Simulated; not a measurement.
**Quasiparticle gap of Te2Pt (1T monolayer)**

Wanted: the fundamental gap of Te2Pt (1T monolayer) with a many-body correction, and what it costs.

Calculated with an electronic-structure code; PBE, then G0W0 on it, plane waves, PAW.

## 1. Starting point

The cell holds 3 atoms: 1 Pt and 2 Te. Its edges and angles: a = 4.139 Å, b = 4.139 Å, c = 33.900 Å, α = 90.0°, β = 90.0°, γ = 120.0°. Vacuum lies along c.

The start is a generated structure, not a measured one. Spin-orbit coupling is left out unless a step names it. The Coulomb interaction is cut off across the vacuum.

## 2. Relaxation

Gaps follow bond lengths, so the structure is brought to rest first.

This step: DFT, PBE, plane waves, PAW; PAW set soft_1.

The input, input.yaml:

```yaml
crystal:
  lattice:
    - [4.13854172, 0.0, 0.0]
    - [-2.06927086, 3.5840822641, 0.0]
    - [0.0, 0.0, 33.9]
  atoms:
    - { symbol: Pt, position: [0.0, 0.0, 0.5] }
    - { symbol: Te, position: [0.3333333333, 0.6666666667, 0.5496061027] }
    - { symbol: Te, position: [0.6666666667, 0.3333333333, 0.4503938973] }
  periodic: [true, true, false]
kpoints:
  mp_grid: { grid: [6, 6, 1] }
hamiltonian:
  xc: pbe
  pseudopotentials: { kind: paw, paw: { folder: soft_1 } }
scf:
  occupations: { method: fermi_dirac, width: 0.02 }
relax:
  f_tol: 0.01
  max_steps: 100
  cell: {}
```

The run is started by

```console
$ dft run input.yaml --threads 4 --pin off --max-ram 17510MiB --backend cpu --events-out ev --progress --plain --runs-dir out
```

Numbers of over 12 decimals in the logs are rounded to 6 here.

The program printed:

```text
Engine: dft, aarch64-unknown-linux-gnu
Pseudopotentials: kind: paw
Pseudopotential: Pt, paw, valence charge 18, recommended cutoff 420 eV (normal), soft_1/Pt.paw
Pseudopotential: Te, paw, valence charge 16, recommended cutoff 420 eV (normal), soft_1/Te.paw
Functional definition: PBE
  parameter kappa = 0.804
  parameter beta = 0.066725
  exchange = pbe_x(kappa = kappa, mu = beta*pi^2/3)
  correlation = pbe_c(beta = beta)
Crystal: 3 atoms, lattice volume = 502.834 Å³
Basis set: ecut = 420 eV, 9689 PW (Γ), exchange–correlation on 60×60×480 points (8 copies of the dense FFT grid, shifted against one another)
Bands: 30, of which v1, the nominal top of the filled ones, is band 25 counted from 1 (24 counted from 0)
Symmetry: 12 space group operations
Space group: P-3m1 (ITA 164), of the structure as read, at distance tolerance 8.0e-5 Å
k-points: 7 of 36
Non-local potential: Pt, projectors of the file, l = 0: 3, l = 1: 2, l = 2: 2, l = 3: 1
Non-local potential: Te, projectors of the file, l = 0: 2, l = 1: 2, l = 2: 2, l = 3: 1
PAW form: soft (Blöchl's): semilocal exchange-correlation on the pseudo side does not see the compensation charge
PAW one-centre angular grid: Pt, 590 points (default); XC on 64 Gauss nodes
PAW one-centre angular grid: Te, 590 points (default); XC on 64 Gauss nodes
Initial density: superposition of atomic densities (neutral atoms: chi_scale 0, normalization atom)
Initial wavefunctions: pseudopotential atomic-orbital guess
Functional: x = pbe(κ = 0.804, μ = 0.219515), c = pbe(β = 0.066725)
SCF iter   1: F=—  HF=-26485.353355 eV  |F-HF|=—  |Δ(HF+E_count)|=         —  Δρ=2.29e-2  dr2=2.61e0  ethr=3.10e-3  ⟨swp⟩=15.4  Hψ=1390  notcnv=0
preconditioner: auto → Resta (q_TF=auto, 1.857 Å⁻¹)  ε∞=2.2  [insulator: Δε(μ)=0.747 eV  Ē_g=7.140 eV  σ=0.020 eV  W_gap=1.00  n_scr=62 (ndim 8)  ℏωp=7.8 eV  f_vac=0.777  D(μ)=0.00/eV (n_scr^D=0)  ε∞_Penn≈2.2  vacuum switching on, ρ_ref=3.7e-3 e/Å³]
SCF iter   2: F=—  HF=-26485.413561 eV  |F-HF|=—  |Δ(HF+E_count)|=   6.02e-2  Δρ=1.60e-2  dr2=3.44e0  ethr=3.10e-3  ⟨swp⟩=3.9  Hψ=560  notcnv=0  defer=2
preconditioner: auto → LDOS  [insulator: Δε(μ)=0.130 eV  Ē_g=7.518 eV  σ=0.020 eV  W_gap=0.89  n_scr=62 (ndim 8)  ℏωp=7.8 eV  f_vac=0.778  D(μ)=0.96/eV (n_scr^D=6)  ε∞_Penn≈2.1  β→1.0]
SCF iter   3: F=—  HF=-26484.884431 eV  |F-HF|=—  |Δ(HF+E_count)|=   5.29e-1  Δρ=3.59e-3  dr2=4.57e-2  ethr=3.10e-3  ⟨swp⟩=3.1  Hψ=363  notcnv=0  defer=1
SCF iter   4: F=—  HF=-26484.883778 eV  |F-HF|=—  |Δ(HF+E_count)|=   6.53e-4  Δρ=1.01e-3  dr2=8.32e-3  ethr=9.14e-5  ⟨swp⟩=5.1  Hψ=569  notcnv=0  defer=2
SCF iter   5: F=—  HF=-26484.882033 eV  |F-HF|=—  |Δ(HF+E_count)|=   1.75e-3  Δρ=2.71e-4  dr2=5.90e-4  ethr=1.66e-5  ⟨swp⟩=4.1  Hψ=477  notcnv=0  defer=2
SCF iter   6: F=—  HF=-26484.882270 eV  |F-HF|=—  |Δ(HF+E_count)|=   2.37e-4  Δρ=5.61e-5  dr2=2.72e-5  ethr=1.18e-6  ⟨swp⟩=3.3  Hψ=441  notcnv=0  defer=2
SCF iter   7: F=—  HF=-26484.882346 eV  |F-HF|=—  |Δ(HF+E_count)|=   7.58e-5  Δρ=1.98e-5  dr2=1.82e-6  ethr=5.45e-8  ⟨swp⟩=3.3  Hψ=363  notcnv=0  defer=2
SCF iter   8: F=-26484.882347 eV  HF=-26484.882347 eV  |F-HF|=1.84e-7  |Δ(HF+E_count)|=   1.05e-6  Δρ=2.64e-6  dr2=2.99e-8  ethr=2.00e-10  ⟨swp⟩=5.0  Hψ=1194  notcnv=0
SCF 1 converged in 8 iterations: F = -26484.882347 eV  dr2 = 2.99e-8
  greatest PAW one-centre occupation: 1.000 electrons in one spin orbital (limit 2), on the Pt atom at site 0 (counted from 0), in its partial waves of l = 0
relax step   1: F+E_penalty+E_count = -26484.88234675 eV  Δ(F+E_penalty+E_count) = +0.000e0 eV  max|allowed force component| = 2.394e0 eV/Å  Δτ_max = 0.0000 Å  P = -6.483 N/m  Ω = 502.834 Å³  fix = [c, alpha, beta]  reactions: c -0.000 N/m  (8 SCF iters, dr2 threshold 1.00e-7 eV, accepted)
[...]
relax step   2: F+E_penalty+E_count = -26485.68862181 eV  Δ(F+E_penalty+E_count) = -8.063e-1 eV  max|allowed force component| = 1.210e0 eV/Å  Δτ_max = 0.1975 Å  P = -4.116 N/m  Ω = 495.866 Å³  energy of the carried Pulay correction = +2.299e-4 eV  fix = [c, alpha, beta]  reactions: c -0.000 N/m  (9 SCF iters, dr2 threshold 3.00e-7 eV, accepted)
[...]
relax step   3: F+E_penalty+E_count = -26485.80526793 eV  Δ(F+E_penalty+E_count) = -1.166e-1 eV  max|allowed force component| = 1.020e0 eV/Å  Δτ_max = 0.1805 Å  P = +2.854 N/m  Ω = 472.951 Å³  energy of the carried Pulay correction = +1.009e-3 eV  fix = [c, alpha, beta]  reactions: c +0.000 N/m  (7 SCF iters, dr2 threshold 3.00e-7 eV, accepted)
[...]
relax step   4: F+E_penalty+E_count = -26485.89226096 eV  Δ(F+E_penalty+E_count) = -8.699e-2 eV  max|allowed force component| = 1.388e-1 eV/Å  Δτ_max = 0.0880 Å  P = -0.698 N/m  Ω = 480.248 Å³  energy of the carried Pulay correction = +7.571e-4 eV  fix = [c, alpha, beta]  reactions: c -0.000 N/m  (7 SCF iters, dr2 threshold 3.00e-7 eV, accepted)
[...]
relax step   5: F+E_penalty+E_count = -26485.89564388 eV  Δ(F+E_penalty+E_count) = -3.383e-3 eV  max|allowed force component| = 1.043e-2 eV/Å  Δτ_max = 0.0059 Å  P = -0.136 N/m  Ω = 477.157 Å³  energy of the carried Pulay correction = +8.635e-4 eV  fix = [c, alpha, beta]  reactions: c -0.000 N/m  (5 SCF iters, dr2 threshold 3.00e-7 eV, accepted)
[...]
relax step   6: F+E_penalty+E_count = -26485.89582363 eV  Δ(F+E_penalty+E_count) = -1.797e-4 eV  max|allowed force component| = 4.174e-3 eV/Å  Δτ_max = 0.0011 Å  P = -0.005 N/m  Ω = 476.027 Å³  energy of the carried Pulay correction = +9.025e-4 eV  fix = [c, alpha, beta]  reactions: c -0.000 N/m  (5 SCF iters, dr2 threshold 2.60e-8 eV, accepted)
[...]
relax step   7: F+E_penalty+E_count = -26485.89463935 eV  Δ(F+E_penalty+E_count) = +1.184e-3 eV  max|allowed force component| = 4.520e-3 eV/Å  Δτ_max = 0.0000 Å  P = +0.001 N/m  Ω = 476.027 Å³  fix = [c, alpha, beta]  reactions: c +0.000 N/m  stress off target by 1.14e-3 N/m on what of the cell is left free  SCF on the basis re-selected at this cell (its energy is not comparable with the rows above)  (7 SCF iters)
basis re-selected at this cell: Δ(F+E_penalty+E_count) = +1.184e-3 eV, ΔP = +0.006 N/m vs the last step (what re-selecting the basis moved, of the pressure what is left beyond the Pulay correction that the steps carried, after the strain that the cell walked since its last selection, with what the two solves' SCF thresholds leave and, on support functions, any second-order correction that the steps lacked; it is no measure of the basis error at this ecutwfc). The dense FFT grid was sized anew with the basis: this SCF ran on 27×27×240 points, the steps before it on 30×30×240, so part of this shift can come from that change (see relax.cell in the input reference). [rest of the remark cut]
SCF converged after 7 iterations
Free energy (F): -26485.894639 eV
Harris-Foulkes:  -26485.894639 eV  (|F-HF|=2.55e-11)
Internal energy: -26485.894639 eV  (E = F + TS)
E sigma→0 (E₀):  -26485.894639 eV
Fermi energy:    -4.308916 eV
--- Per-component energies (eV) ---
  E_band       = -1594.214648
  E_kinetic    = 940.073580
  E_local      = -119190.797036  (includes V_loc(G=0)·N_el)
  E_nonlocal   = 334.209261
  E_hartree    = 58952.984042
  E_xc         = -476.773909
  E_vxc        = -474.511349  (∫ρ·V_xc dr)
  E_paw        = -18826.064257  (= ΣΔE_a)
  E_vpaw       = -1109.158358  (= ΣTr[D̂ρ^β])
  E_aug_tail   = 0.001249  (compensation charges beyond the density's cutoff)
  E_ewald      = 51780.472431
  E_smearing   = -0.000000  (= −TS)
  E_closure    = -0.000000  (closes the sum)
  Σ components = -26485.894639   (vs F -26485.894639, Δ=0.00e0)
--- Forces (eV/Å), atoms counted from 1 ---
  atom   1  Pt    -0.00000000     0.00000000     0.00000000
  atom   2  Te     0.00000000     0.00000000     0.00451973
  atom   3  Te    -0.00000000     0.00000000    -0.00451973
  max |Σ_I F_I| component: 1.05e-30 eV/Å
--- 2D stress c σ (N/m, compression-positive) ---
        0.001139      -0.000000       0.000000
       -0.000000       0.001139       0.000000
        0.000000       0.000000       0.000000
  P = ½ c Tr σ = 0.0011 N/m
--- Relaxed structure (6 steps of the walk, 6 accepted, 1 SCFs on fresh bases) ---
  F+E_penalty+E_count = -26485.89463935 eV   max|allowed force component| = 4.520e-3 eV/Å   (the final SCF, on the basis selected at the relaxed cell)
  cell:  # Å, volume = 476.0271 Å³
    - [4.026713, 0, 0]
    - [-2.013356, 3.487236, 0]
    - [0, 0, 33.9]
  atoms:
    - { symbol: Pt, position: [0, 0, 0.500000] }
    - { symbol: Te, position: [0.333333, 0.666667, 0.540911] }
    - { symbol: Te, position: [0.666667, 0.333333, 0.459089] }
```

The job ended after 12 s (4 threads of Arm Neoverse V1, shared host; peak memory 0.79 GiB).

Step by step:

| step | energy less that of the first step (eV) | largest force component (eV/Å) | volume (Å³) |
| --- | --- | --- | --- |
| 1 | 0.0000 | 2.3944 | 502.83 |
| 2 | -0.8063 | 1.2099 | 495.87 |
| 3 | -0.9229 | 1.0204 | 472.95 |
| 4 | -1.0099 | 0.1388 | 480.25 |
| 5 | -1.0133 | 0.0104 | 477.16 |
| 6 | -1.0135 | 0.0042 | 476.03 |
| 7* | -1.0123 | 0.0045 | 476.03 |

Relaxation steps marked * repeat the geometry before them on a plane-wave basis chosen anew for their cell, so energy and pressure can jump there.

Forces are held to the 12 operations that the run works with; a distortion that breaks them can't arise in this run.

| cell as run | before | after | change |
| --- | --- | --- | --- |
| a (Å) | 4.139 | 4.027 | -2.7 % |
| b (Å) | 4.139 | 4.027 | -2.7 % |

The atoms that moved most (Å, along periodic axes as changes of fractional coordinates times the final cell, across vacuum about the mean position):

| atom | dx | dy | dz | length |
| --- | --- | --- | --- | --- |
| Te3 | 0.000 | 0.000 | 0.295 | 0.295 |
| Te2 | 0.000 | 0.000 | -0.295 | 0.295 |

Final coordinates:

```cif
data_structure
_symmetry_space_group_name_H-M 'P 1'
_symmetry_Int_Tables_number 1
_cell_length_a 4.0267
_cell_length_b 4.0267
_cell_length_c 33.9000
_cell_angle_alpha 90.000
_cell_angle_beta 90.000
_cell_angle_gamma 120.000
_cell_volume 476.03
loop_
_atom_site_label
_atom_site_type_symbol
_atom_site_fract_x
_atom_site_fract_y
_atom_site_fract_z
_atom_site_occupancy
Pt1 Pt 0.00000 0.00000 0.50000 1
Te2 Te 0.33333 0.66667 0.54091 1
Te3 Te 0.66667 0.33333 0.45909 1
```

## 3. Bands along the symmetry lines

The cheap functional maps the bands first; the places of the edges decide which points the dearer methods must see.

The cell differs from the one that the last finished run ended in (c 33.900 → 28.700 Å).

The input, input.yaml:

```yaml
crystal:
  lattice:
    - [4.0267128038, 0.0, 0.0]
    - [-2.0133564019, 3.4872355818, 0.0]
    - [0.0, 0.0, 28.7]
  atoms:
    - { symbol: Pt, position: [0.0, 0.0, 0.5] }
    - { symbol: Te, position: [0.3333333333, 0.6666666667, 0.5483232634] }
    - { symbol: Te, position: [0.6666666667, 0.3333333333, 0.4516767366] }
  periodic: [true, true, false]
kpoints:
  mp_grid: { grid: [6, 6, 1] }
  band_path:
    path:
      - [0, 0, 0]
      - [0.5, 0, 0]
      - [0.3333333333333, 0.3333333333333, 0]
      - [0, 0, 0]
    npoints: 10
hamiltonian:
  xc: pbe
  pseudopotentials: { kind: paw, paw: { folder: soft_1 } }
scf:
  occupations: { method: fermi_dirac, width: 0.02 }
  n_extra_bands: 5
output:
  eigenvalues: true
  forces: true
  stress: true
  write_density: true
  write_potential: true
  elf: true
  volumetric_format: npy
```

The program printed:

```text
[...]
Crystal: 3 atoms, lattice volume = 403.008 Å³
Basis set: ecut = 420 eV, 7907 PW (Γ), exchange–correlation on 54×54×384 points (8 copies of the dense FFT grid, shifted against one another)
Bands: 30, of which v1, the nominal top of the filled ones, is band 25 counted from 1 (24 counted from 0)
Symmetry: 12 space group operations
[...]
k-points: 7 of 36
[...]
SCF iter   1: F=—  HF=-26486.342265 eV  |F-HF|=—  |Δ(HF+E_count)|=         —  Δρ=2.52e-2  dr2=2.40e0  ethr=3.10e-3  ⟨swp⟩=16.3  Hψ=1530  notcnv=0
[...]
SCF iter   8: F=-26485.894644 eV  HF=-26485.894644 eV  |F-HF|=1.69e-8  |Δ(HF+E_count)|=   7.49e-7  Δρ=2.59e-6  dr2=2.56e-8  ethr=2.00e-10  ⟨swp⟩=23.4  Hψ=2243  notcnv=0
SCF 1 converged in 8 iterations: F = -26485.894644 eV  dr2 = 2.56e-8
[...]
NSCF: frozen V_eff on 31 k-points
WARN: The output density's exchange-correlation potential varies sharply where the density is thin. Do not read a vacuum level from v_tot or v_xc, or from such a field of the output density. On a cell that repeats whose density bears no net charge and no dipole along the vacuum's axis use v_es (v_loc + v_h of the components); under efield.dipole_correction with no amplitude use v_es + v_field, which holds any externa [...]
SCF converged after 8 iterations
Free energy (F): -26485.894644 eV
[...]
Internal energy: -26485.894644 eV  (E = F + TS)
E sigma→0 (E₀):  -26485.894644 eV
Fermi energy:    -4.308879 eV
[...]
--- Forces (eV/Å), atoms counted from 1 ---
  atom   1  Pt     0.00000000     0.00000000     0.00000000
  atom   2  Te    -0.00000000     0.00000000     0.00450846
  atom   3  Te     0.00000000     0.00000000    -0.00450846
  max |Σ_I F_I| component: 8.67e-19 eV/Å
--- 2D stress c σ (N/m, compression-positive) ---
        0.001140       0.000000       0.000000
       -0.000000       0.001140       0.000000
        0.000000       0.000000       0.000000
  P = ½ c Tr σ = 0.0011 N/m
--- Band table (eV; the first three rows and the last of 7) ---
  k-point 0: bands = [... 21 lower, -6.6657, -5.4082, -4.7955, -4.7955, -2.4643, -2.4643, -0.9822 (-0.9828°), -0.7028, ... 1 higher]
  k-point 1: bands = [... 21 lower, -7.1723, -5.5221, -5.0922, -5.0345, -3.7989, -2.7471, -0.3420, -0.1996, ... 1 higher]
  k-point 2: bands = [... 21 lower, -7.5764, -6.7052, -6.0545, -5.7008, -3.5848, -2.7857, -1.3651, 0.4385, ... 1 higher]
  k-point 6: bands = [... 21 lower, -7.8344, -7.2197, -6.4302, -6.4302, -3.6985, -3.6985, -0.3665, 1.8026, ... 1 higher]
  ° read free of the cell's end (the report's vacuum.weakly_bound_levels)
```

Run time: 4.2 s. Hardware: 4 threads; peak memory 0.69 GiB.

This step gave:

```
filled bands                    : 25
gap                             : 0.7993 eV
valence top at                  : Γ
conduction bottom at            : k = (0.200, 0.000, 0.000)
least direct gap                : 1.021 eV
cell height                     : 28.7 Å
thickness between outer atoms   : 2.774 Å
ionisation potential (top face) : 4.795 eV
electron affinity (top face)    : 3.996 eV
```

The gap is indirect, with the least direct gap 0.22 eV higher.

Electronic bands along the path, in eV, zero at the top of the highest nominally filled band:

| point | band 22 | band 23 | band 24 | band 25 | band 26 | band 27 | band 28 | band 29 |
| --- | --- | --- | --- | --- | --- | --- | --- | --- |
| Γ | -1.87 | -0.61 | 0.00 | 0.00 | 2.33 | 2.33 | 3.81 | 4.09 |
| halfway | -2.68 | -1.24 | -0.72 | -0.41 | 0.81 | 1.98 | 3.93 | 4.89 |
| M | -2.86 | -2.53 | -2.04 | -1.58 | 1.68 | 2.07 | 3.17 | 5.04 |
| halfway | -2.93 | -2.75 | -1.58 | -1.54 | 1.23 | 1.53 | 3.97 | 6.05 |
| K | -3.04 | -2.42 | -1.63 | -1.63 | 1.10 | 1.10 | 4.43 | 6.60 |
| halfway | -2.80 | -1.34 | -1.32 | -0.29 | 1.06 | 1.33 | 4.70 | 5.05 |
| Γ | -1.87 | -0.61 | 0.00 | 0.00 | 2.33 | 2.33 | 3.81 | 4.09 |

Valence density in the ca plane at fractional y = 0.000, with atoms of Pt within 0.2 Å of it. It is the smooth field of the valence electrons, not physical close to the nuclei.

Ten steps, logarithmic in the rise over the least value, from '0' (0 e/Å³) to '9' (11 e/Å³), each cell a mean:
```
00000000000000000001237999631100000000000000
00000000000000000001135777531100000000000000
00000000000000000011223444322110000000000000
00000000000000000012222222222210000000000000
00000000000000000112222212222211000000000000
00000000000000000112222212222211000000000000
00000000000000000112222222222211000000000000
00000000000000000011222333222110000000000000
00000000000000000001224565421100000000000000
00000000000000000001136898631100000000000000
00000000000000000001247999731100000000000000
```
Columns run along c (16.0 Å, from fractional 0.20 to 0.75 of the cell), rows up along a (4.0 Å). Atoms in or near the plane, at fractional coordinates: Pt at (0.50, 0.00).

ELF in the ca plane at fractional y = 0.000, with atoms of Pt within 0.2 Å of it. It is the smooth field of the valence electrons, not physical close to the nuclei.

Values, 6 rows by 16 columns, each cell a mean:
```
0.00 0.00 0.00 0.00 0.00 0.01 0.06 0.26 0.51 0.46 0.22 0.04 0.01 0.00 0.00 0.00
0.00 0.00 0.00 0.00 0.01 0.09 0.32 0.43 0.34 0.35 0.43 0.27 0.06 0.01 0.00 0.00
0.00 0.00 0.00 0.00 0.03 0.28 0.63 0.53 0.31 0.37 0.57 0.60 0.20 0.02 0.00 0.00
0.00 0.00 0.00 0.00 0.02 0.23 0.58 0.54 0.32 0.38 0.56 0.54 0.16 0.01 0.00 0.00
0.00 0.00 0.00 0.00 0.00 0.05 0.20 0.36 0.37 0.36 0.34 0.17 0.03 0.00 0.00 0.00
0.00 0.00 0.00 0.00 0.00 0.01 0.04 0.26 0.55 0.51 0.21 0.03 0.00 0.00 0.00 0.00
```
Columns run along c (16.0 Å, from fractional 0.20 to 0.75 of the cell), rows up along a (4.0 Å). Atoms in or near the plane, at fractional coordinates: Pt at (0.50, 0.00).

(Continued in part 2 of 2.)

[Paths, hosts, dates, memory and timing lines, banners, echoed tables and standing remarks are left out of the program output.]

[Logs are printed without paths, hosts, clocks, repeated set-up lines and the standing remarks that a program may print on its own settings, such as how far it seeks lower states.]

[Runs of the session that timed out or met a known fault of the program may be left out.]

[Cells called generated may have been cut or substituted from an entry of the Crystallography Open Database or the Materials Project.]

[Hosts, paths, dates, database ids (printed as entryN), source tags and the programs' standing remarks are cut or masked in the printed files.]
